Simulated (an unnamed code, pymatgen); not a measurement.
**An unknown phase: cell and symmetry from its lines**

The list is the powder pattern of one crystalline phase, taken with neutrons of λ = 2.52 Å (absorption by B left out). Its formula is LuAl2B2.

The pattern is calculated, not measured: kinematic powder neutron diffraction, constant wavelength, bound coherent scattering lengths of natural elements, Lorentz factor 1/(sin² θ cos θ), nuclear scattering alone (pymatgen; isotropic B of 0.23 Å² (Lu), 0.49 Å² (Al) and 0.49 Å² (B)). Listed are lines of intensity 0.1 or more between 5° and 150°.

```csv
2θ (°),d (Å),I
31.201,4.6853,4.7
43.126,3.4284,1.4
57.857,2.6048,23.9
63.860,2.3824,34.0
65.075,2.3426,3.1
67.208,2.2766,100.0
86.327,1.8419,70.7
92.667,1.7418,12.5
94.622,1.7142,3.6
97.932,1.6704,66.3
101.893,1.6225,0.7
107.565,1.5618,3.7
119.694,1.4572,41.2
120.965,1.4479,7.8
140.332,1.3395,6.5
```

Find the lattice, the cell and the symmetry.

The lines index on tetragonal axes, where 1/d² = (h² + k²)/a² + l²/c². Least squares over the listed lines gives 1/a² = 0.073691 and 1/c² = 0.011388 Å⁻².

```
 2θ (°)  1/d² obs  hkl  1/d² calc
 31.201   0.04555  002    0.04555
 43.126   0.08508  101    0.08508
 57.857   0.14738  110    0.14738
 63.860   0.17619  103    0.17619
 65.075   0.18221  004    0.18222
 67.208   0.19294  112    0.19294
 86.327   0.29477  200    0.29477
 92.667   0.32960  114    0.32960
 94.622   0.34032  202    0.34032
 97.932   0.35840  105    0.35840
101.893   0.37985  211    0.37984
107.565   0.40999  006    0.40999
119.694   0.47095  213    0.47095
120.965   0.47698  204    0.47698
140.332   0.55737  116    0.55737
```

Cell: a = 3.6838 Å, c = 9.3706 Å; volume 127.2 Å³.

All indices obey h+k+l=2n, so the lattice is body-centred (I). The space group sets no further condition on zones or rows. Absences alone leave I4, I-4, I4/m, I422, I4mm, I-4m2, I-42m and I4/mmm; intensities must choose among them.

In the model, 2 formula units of LuAl2B2 fill the cell, 12.7 Å³ a site, density 6.54 g/cm³.

The pattern was computed from this structure, LuAl₂B₂, I4/mmm (no. 139):

| site | atom | x | y | z |
| --- | --- | --- | --- | --- |
| 2a | Lu | 0 | 0 | 0 |
| 4d | Al | 1/2 | 0 | 1/4 |
| 4e | B | 1/2 | 1/2 | 0.0971 |

The structure is made up (other elements in a known structure type) and was relaxed with DFT (PBE) in that symmetry; it need not be stable.

Measured cost of the runs behind these results (LuAl2B2), all on 4 threads of Arm Neoverse V2, shared host:

| program | run | level | atoms | k-mesh | cutoff | wall time |
| --- | --- | --- | --- | --- | --- | --- |
| pymatgen | neutron powder pattern | – | – | – | – | 1.2 s |
| unnamed code | cell relaxation | PBE | 5 | 10×10×10 | 420 eV | 21 s |

[Logs are printed without paths, hosts, clocks, repeated set-up lines and the standing remarks that a program may print on its own settings, such as how far it seeks lower states.]

[A formula made up here can match a known compound.]
